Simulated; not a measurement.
# GeS (puckered monolayer (GeS type)): band edges against the vacuum level

Aim: where the band edges of GeS (puckered monolayer (GeS type)) lie below the vacuum, level by level.

Calculated with an electronic-structure code; density functionals and G0W0, plane waves, PAW, Coulomb interaction cut off across the vacuum.

## Step 1: The starting structure

The cell holds 4 atoms: 2 Ge and 2 S. Its edges and angles: a = 3.970 Å, b = 3.705 Å, c = 28.000 Å, α = 90.0°, β = 90.0°, γ = 90.0°. Vacuum lies along c.

The structure was relaxed with LDA. The runs that relaxed it are not among those shown. The default PAW set here is soft_2. Its files were made with PBE. The Coulomb interaction is cut off across the vacuum.

## Step 2: LDA, 6×6×1 mesh

The cheap functional maps the bands first; the places of the edges decide which points the dearer methods must see.

This step: DFT, LDA, plane waves, PAW.

Contents of input.yaml:

```yaml
crystal:
  lattice:
    - [3.9697421728, 0.0, 0.0]
    - [0.0, 3.7053960299, 0.0]
    - [0.0, 0.0, 28.0]
  atoms:
    - { symbol: Ge, position: [0.0914255249, 0.0, 0.5428873897] }
    - { symbol: S, position: [0.5085744751, 0.5, 0.5407494263] }
    - { symbol: Ge, position: [0.5914255249, 0.5, 0.4571126103] }
    - { symbol: S, position: [0.0085744751, 0.0, 0.4592505737] }
  periodic: [true, true, false]
kpoints:
  mp_grid: { grid: [6, 6, 1] }
  band_path:
    path: [[0, 0, 0], [0.5, 0, 0], [0.5, 0.5, 0], [0, 0.5, 0], [0, 0, 0]]
    npoints: 10
hamiltonian:
  xc: lda
scf:
  occupations: { method: fermi_dirac, width: 0.02 }
  n_extra_bands: 5
output:
  eigenvalues: true
  forces: true
  stress: true
  write_density: true
  write_potential: true
  elf: true
  volumetric_format: npy
```

Started as:

```bash
> dft run input.yaml --threads 3 --pin off --max-ram 92160MiB --backend cuda --events-out ev --progress --plain --runs-dir out --devices 1 --max-vram 13GiB  # rebuilt from the run's record
```

Numbers of over 12 decimals in the logs are rounded to 6 here.

The program printed:

```text
scf.n_extra_bands = 5 over 20 filled bands (N_el = 40.0): the run solves 25 bands
GPUs: using 1 of 1 available (devices: 1).
Engine: dft, x86_64-unknown-linux-gnu
Pseudopotentials: kind: paw
Pseudopotential: Ge, paw, valence charge 14, recommended cutoff 420 eV (normal), Ge.paw
Pseudopotential: S, paw, valence charge 6, recommended cutoff 420 eV (normal), S.paw
Functional definition: SPW92
  exchange = slater_x
  correlation = pw_c
device memory: the entry about to start is reckoned to put 2.6 GiB on a device that reports 25.7 GiB free (of which the cap on the GPU budget leaves the run 13.0 GiB)
GPU FFT provider: cuFFT
GPU libraries: cuBLAS 13.8.2, cuFFT 12.4.0, cuSOLVER 12.3.4
Crystal: 4 atoms, lattice volume = 411.865 Å³
Basis set: ecut = 420 eV, 8021 PW (Γ)
Bands: 25, of which v1, the nominal top of the filled ones, is band 20 counted from 1 (19 counted from 0)
Symmetry: 4 space group operations
Space group: Pmn21 (ITA 31), of the structure as read, at distance tolerance 7.4e-5 Å
k-points: 16 of 36 (time reversal used)
Non-local potential: Ge, projectors of the file, l = 0: 2, l = 1: 2, l = 2: 3, l = 3: 1
Non-local potential: S, projectors of the file, l = 0: 2, l = 1: 2, l = 2: 2
PAW form: soft (Blöchl's): semilocal exchange-correlation on the pseudo side does not see the compensation charge
PAW frozen core: Ge, regenerated for the run's functional, and the local potential with it (the file was generated under x = pbe(κ = 0.804, μ = 0.219515), c = pbe(β = 0.066725))
PAW frozen core: S, regenerated for the run's functional, and the local potential with it (the file was generated under x = pbe(κ = 0.804, μ = 0.219515), c = pbe(β = 0.066725))
PAW one-centre angular grid: Ge, 590 points (default); XC on 64 Gauss nodes
PAW one-centre angular grid: S, 110 points (default); XC on 64 Gauss nodes
Initial density: superposition of atomic densities (neutral atoms: chi_scale 0, normalization atom), corrected by the library's trained network
Initial wavefunctions: pseudopotential atomic-orbital guess
GPU buffer pool allocated for 129600 grid points (all kernels)
GPU transforms: local potential and band sums: pruned to the plane-wave sphere, on 27×25×192
Functional: x = slater, c = lda
SCF iter   1: F=—  HF=-10171.246937 eV  |F-HF|=—  |Δ(HF+E_count)|=         —  Δρ=2.77e-3  dr2=6.33e-2  ethr=1.77e-3  ⟨swp⟩=11.4  Hψ=2691  notcnv=0
preconditioner: auto → Resta (q_TF=auto, 1.850 Å⁻¹)  ε∞=1.8  [insulator: Δε(μ)=1.502 eV  Ē_g=9.196 eV  σ=0.020 eV  W_gap=1.00  n_scr=48 (ndim 8)  ℏωp=8.2 eV  f_vac=0.764  D(μ)=0.00/eV (n_scr^D=0)  ε∞_Penn≈1.8  vacuum switching on, ρ_ref=6.1e-3 e/Å³]
SCF iter   2: F=—  HF=-10171.228042 eV  |F-HF|=—  |Δ(HF+E_count)|=   1.89e-2  Δρ=1.19e-3  dr2=4.81e-3  ethr=1.58e-4  ⟨swp⟩=4.0  Hψ=936  notcnv=0  defer=16
SCF iter   3: F=—  HF=-10171.227123 eV  |F-HF|=—  |Δ(HF+E_count)|=   9.19e-4  Δρ=3.92e-4  dr2=7.69e-4  ethr=1.20e-5  ⟨swp⟩=2.3  Hψ=771  notcnv=0  defer=16
SCF iter   4: F=—  HF=-10171.227142 eV  |F-HF|=—  |Δ(HF+E_count)|=   1.88e-5  Δρ=1.16e-4  dr2=7.72e-5  ethr=1.92e-6  ⟨swp⟩=3.6  Hψ=926  notcnv=0  defer=16
SCF iter   5: F=—  HF=-10171.227260 eV  |F-HF|=—  |Δ(HF+E_count)|=   1.18e-4  Δρ=3.63e-5  dr2=7.51e-6  ethr=1.93e-7  ⟨swp⟩=2.8  Hψ=775  notcnv=0  defer=16
SCF iter   6: F=—  HF=-10171.227275 eV  |F-HF|=—  |Δ(HF+E_count)|=   1.53e-5  Δρ=1.14e-5  dr2=9.30e-7  ethr=1.88e-8  ⟨swp⟩=3.5  Hψ=791  notcnv=0  defer=16
SCF iter   7: F=-10171.227277 eV  HF=-10171.227277 eV  |F-HF|=5.10e-8  |Δ(HF+E_count)|=   2.00e-6  Δρ=2.79e-6  dr2=3.87e-8  ethr=2.50e-10  ⟨swp⟩=20.0  Hψ=4504  notcnv=0
SCF 1 converged in 7 iterations: F = -10171.227277 eV  dr2 = 3.87e-8
[...]
device memory: the entry about to start is reckoned to put 2.9 GiB on a device that reports 25.5 GiB free (of which the cap on the GPU budget leaves the run 13.0 GiB)
NSCF: frozen V_eff on 41 k-points
WARN: The output density's exchange-correlation potential varies sharply where the density is thin. Do not read a vacuum level from v_tot or v_xc, or from such a field of the output density. On a cell that repeats whose density bears no net charge and no dipole along the vacuum's axis use v_es (v_loc + v_h of the components); under efield.dipole_correction with no amplitude use v_es + v_field, which holds any externa [...]
SCF converged after 7 iterations
Free energy (F): -10171.227277 eV
Harris-Foulkes:  -10171.227277 eV  (|F-HF|=5.10e-8)
Internal energy: -10171.227277 eV  (E = F + TS)
E sigma→0 (E₀):  -10171.227277 eV
Fermi energy:    -4.055783 eV
--- Per-component energies (eV) ---
  E_band       = -799.412174
  E_kinetic    = 435.047245
  E_local      = -59555.417577  (includes V_loc(G=0)·N_el)
  E_nonlocal   = 893.673871
  E_hartree    = 29178.997403
  E_xc         = -342.583137
  E_vxc        = -304.908204  (∫ρ·V_xc dr)
  E_paw        = -5009.876929  (= ΣΔE_a)
  E_vpaw       = -625.803177  (= ΣTr[D̂ρ^β])
  E_aug_tail   = 0.000589  (compensation charges beyond the density's cutoff)
  E_ewald      = 24224.808209
  E_core_change = 4.123048  (= ΣΔE_core)
  E_smearing   = -0.000000  (= −TS)
  E_closure    = -0.000000  (closes the sum)
  Σ components = -10171.227277   (vs F -10171.227277, Δ=0.00e0)
--- Forces (eV/Å), atoms counted from 1 ---
  atom   1  Ge    -0.00125385     0.00000000     0.00229907
  atom   2  S      0.00125797    -0.00000000    -0.00188151
  atom   3  Ge    -0.00125385     0.00000000    -0.00229907
  atom   4  S      0.00125797    -0.00000000     0.00188151
  max |Σ_I F_I| component: 8.24e-6 eV/Å
--- 2D stress c σ (N/m, compression-positive) ---
        0.014139      -0.000000       0.000000
       -0.000000       0.021853       0.000000
        0.000000       0.000000       0.000000
  P = ½ c Tr σ = 0.0180 N/m
--- Band table (eV; the first three rows and the last of 16) ---
  k-point 0: bands = [... 16 lower, -8.5757, -6.9975, -6.9649, -5.2862, -3.3058, -2.0606, -0.9303 (-0.9303°), -0.5488, ... 1 higher]
  k-point 1: bands = [... 16 lower, -8.3282, -7.0641, -6.2149, -5.4138, -3.1827, -1.7077, -1.2395 (-1.2395°), -1.0604, ... 1 higher]
  k-point 2: bands = [... 16 lower, -7.7583, -6.9350, -5.8447, -5.3426, -3.2582, -2.6115, -2.5019, -1.6874, ... 1 higher]
  k-point 15: bands = [... 16 lower, -9.0570, -9.0570, -6.7780, -6.7780, -1.2561, -1.2561, 0.5800, 0.5800, ... 1 higher]
  ° read free of the cell's end (the report's vacuum.weakly_bound_levels)
```

Wall time 16 s (1 × NVIDIA H100 80GB HBM3 (shared by 6 runs) with 3 threads of AMD EPYC 7R13 (Zen 3), shared host); peak memory 1 GiB; 10 s of CPU time.

This step gave:

```yaml
filled_bands: 20
gap: 1.173 eV
valence_top_at: k = (0.400, 0.000, 0.000)
conduction_bottom_at: k = (0.000, 0.400, 0.000)
least_direct_gap: 1.364 eV
cell_height: 28.00 Å
thickness_between_outer_atoms: 2.402 Å
ionisation_potential_top_face: 4.680 eV
electron_affinity_top_face: 3.507 eV
```

The gap is indirect, with the least direct gap 0.19 eV higher.

The planar mean of the electrostatic potential energy by height above the sheet's middle:

```csv
height above the sheet's middle (Å),planar mean of the electrostatic potential energy (eV)
-8.17,0
-7.73,0
-7.29,0
-6.85,0
-6.42,-1.6e-5
-5.98,-2.7e-5
-5.54,-1.4e-4
-5.10,-4.2e-4
-4.67,-0.00156
-4.23,-0.00559
-3.79,-0.0210
-3.35,-0.0794
-2.92,-0.303
-2.48,-1.15
-2.04,-4.39
-1.60,-12.3
-1.17,-16.0
-0.73,-12.8
-0.29,-5.08
0.29,-5.08
0.73,-12.8
1.17,-16.0
1.60,-12.3
2.04,-4.39
2.48,-1.15
2.92,-0.303
3.35,-0.0794
3.79,-0.0210
4.23,-0.00559
4.67,-0.00156
5.10,-4.2e-4
5.54,-1.4e-4
5.98,-2.7e-5
6.42,-1.6e-5
6.85,0
7.29,0
7.73,0
8.17,0
```

## Step 3: HSE06, 6×6×1 mesh

HSE06 mixes in a quarter of exact exchange at short range. Exchange couples all pairs of k points, which makes a full band path dear, so levels are read on the mesh and at chosen points.

This step: DFT, HSE06, plane waves, PAW.

Contents of input.yaml:

```yaml
crystal:
  lattice:
    - [3.9697421728, 0.0, 0.0]
    - [0.0, 3.7053960299, 0.0]
    - [0.0, 0.0, 28.0]
  atoms:
    - { symbol: Ge, position: [0.0914255249, 0.0, 0.5428873897] }
    - { symbol: S, position: [0.5085744751, 0.5, 0.5407494263] }
    - { symbol: Ge, position: [0.5914255249, 0.5, 0.4571126103] }
    - { symbol: S, position: [0.0085744751, 0.0, 0.4592505737] }
  periodic: [true, true, false]
kpoints:
  mp_grid: { grid: [6, 6, 1] }
  band_path:
    path:
      - [0.0, 0.0, 0.0]
      - [0.5, 0.0, 0.0]
      - [0.5, 0.5, 0.0]
      - [0.0, 0.5, 0.0]
      - [0.4, 0.0, 0.0]
      - [0.0, 0.4, 0.0]
    npoints: 1
hamiltonian:
  xc: hse06
scf:
  occupations: { method: fixed }
  n_extra_bands: 5
  convergence: { dr2_threshold: 1.0e-10 }
output:
  eigenvalues: true
```

The program printed:

```text
[...]
GPUs: using 1 of 1 available (devices: 1).
[...]
davidson cushion auto → on  (no smearing: the cushion is to keep the highest requested band from converging to the state above it; pin scf.eigensolver.cushion to override)
[...]
GPU FFT provider: cuFFT
GPU libraries: cuBLAS 13.8.2, cuFFT 12.4.0, cuSOLVER 12.3.4
Crystal: 4 atoms, lattice volume = 411.865 Å³
Basis set: ecut = 420 eV, 8021 PW (Γ)
Bands: 25, of which v1, the nominal top of the filled ones, is band 20 counted from 1 (19 counted from 0)
Symmetry: 4 space group operations
[...]
k-points: 16 of 36 (time reversal used)
[...]
GPU buffer pool allocated for 129600 grid points (all kernels)
[...]
SCF iter   1: F=—  HF=-10394.920689 eV  |F-HF|=—  |Δ(HF+E_count)|=         —  Δρ=1.28e-3  dr2=2.84e-2  ethr=1.77e-3  ⟨swp⟩=9.9  Hψ=1916  notcnv=0
[...]
NSCF: frozen V_eff on 6 k-points
hybrid SCF converged: 2 outer / 16 inner (+4 warm-up), last move |dexx| = 2.11e-6 eV, tail = 4.35e-8 eV
Stability not checked: this state was not tested for a lower state beside it, because the functional holds exact exchange (a hybrid, or Hartree-Fock), whose exchange loop this test does not read (fock_operator; see scf.lower_state_search)
Free energy (F): -10397.426081 eV
Frozen-core exchange: fock
[...]
Internal energy: -10397.426081 eV  (E = F + TS)
E sigma→0 (E₀):  -10397.426081 eV
Fermi energy:    -4.884607 eV
[...]
--- Band table (eV; the first three rows and the last of 16) ---
  k-point 0: bands = [... 16 lower, -9.1992, -7.4439, -7.4392, -5.5479, -2.7676, -1.4877, -0.4023, -0.1145, ... 1 higher]
  k-point 1: bands = [... 16 lower, -8.8762, -7.5687, -6.4700, -5.6886, -2.6087, -1.0110, -0.5698, -0.3473, ... 1 higher]
  k-point 2: bands = [... 16 lower, -8.2773, -7.4526, -6.0732, -5.4825, -2.6876, -1.9829, -1.8764, -0.9973, ... 1 higher]
  k-point 15: bands = [... 16 lower, -9.6854, -9.6854, -7.2053, -7.2053, -0.5516, -0.5516, 1.2656, 1.2656, ... 1 higher]
  the weakly bound empty levels are not read free of the cell's end (exact_exchange)
```

It took 42 s on 1 × NVIDIA H100 80GB HBM3 (shared by 6 runs) with 3 threads; peak memory 1.7 GiB.

Numbers from this step:

| Property | Result |
| --- | --- |
| gap | 1.771 eV |
| valence top at | k = (0.400, 0.000, 0.000) |
| conduction bottom at | k = (0.000, 0.400, 0.000) |
| least direct gap | 1.962 eV |
| cell height | 28.00 Å |
| thickness between outer atoms | 2.402 Å |
| ionisation potential (top face) | 4.723 eV |
| electron affinity (top face) | 2.952 eV |
| exact-exchange fraction | 0.25 |

The gap stands +0.60 eV against LDA.

## Step 4: PBE0, 6×6×1 mesh

PBE0 keeps its quarter of exact exchange at all distances, which suits crystals with ε∞ near 4 best.

This step: DFT, PBE0, plane waves, PAW.

input.yaml, as its differences from that of step 3:

```diff
@@ -23,3 +23,3 @@
 hamiltonian:
-  xc: hse06
+  xc: pbe0
 scf:
@@ -27,3 +27,2 @@
   n_extra_bands: 5
-  convergence: { dr2_threshold: 1.0e-10 }
 output:
```

The program printed:

```text
[...]
GPUs: using 1 of 1 available (devices: 1).
[...]
GPU FFT provider: cuFFT
GPU libraries: cuBLAS 13.8.2, cuFFT 12.4.0, cuSOLVER 12.3.4
Crystal: 4 atoms, lattice volume = 411.865 Å³
Basis set: ecut = 420 eV, 8021 PW (Γ)
Bands: 25, of which v1, the nominal top of the filled ones, is band 20 counted from 1 (19 counted from 0)
Symmetry: 4 space group operations
[...]
k-points: 16 of 36 (time reversal used)
[...]
k-point 0: bands = [... 16 lower, -9.5897, -7.8287, -7.8122, -5.9125, -2.4197, -1.1324, -0.1800, 0.2265, ... 1 higher]
  k-point 1: bands = [... 16 lower, -9.2701, -7.9419, -6.8294, -6.0548, -2.2583, -0.6517, -0.1997, -0.0138, ... 1 higher]
  k-point 2: bands = [... 16 lower, -8.6596, -7.8130, -6.4387, -5.8091, -2.3615, -1.6266, -1.5400, -0.6360, ... 1 higher]
  k-point 15: bands = [... 16 lower, -10.0890, -10.0890, -7.5859, -7.5859, -0.1840, -0.1840, 1.6323, 1.6323, ... 1 higher]
  the weakly bound empty levels are not read free of the cell's end (exact_exchange)
[key lines of the parts left out:]
Free energy (F): -10397.793359 eV
Fermi energy:    -5.193594 eV
```

Elapsed: 35 s, on 1 × NVIDIA H100 80GB HBM3 (shared by 6 runs) with 3 threads; peak memory 1.7 GiB; 45 s of CPU time.

This step gave:

```yaml
gap: 2.365 eV
valence_top_at: k = (0.400, 0.000, 0.000)
conduction_bottom_at: k = (0.000, 0.400, 0.000)
least_direct_gap: 2.537 eV
ionisation_potential_top_face: 5.008 eV
electron_affinity_top_face: 2.643 eV
```

The gap stands +1.19 eV against LDA.

(Part 1 of 2 ends here.)

[Paths, hosts, dates, memory and timing lines, banners, echoed tables and standing remarks are left out of the program output.]

[Logs are printed without paths, hosts, clocks, repeated set-up lines and the standing remarks that a program may print on its own settings, such as how far it seeks lower states.]

[Runs of the session that timed out or met a known fault of the program may be left out.]

[Cells called generated may have been cut or substituted from an entry of the Crystallography Open Database or the Materials Project.]

[Hosts, paths, dates, database ids (printed as entryN), source tags and the programs' standing remarks are cut or masked in the printed files.]
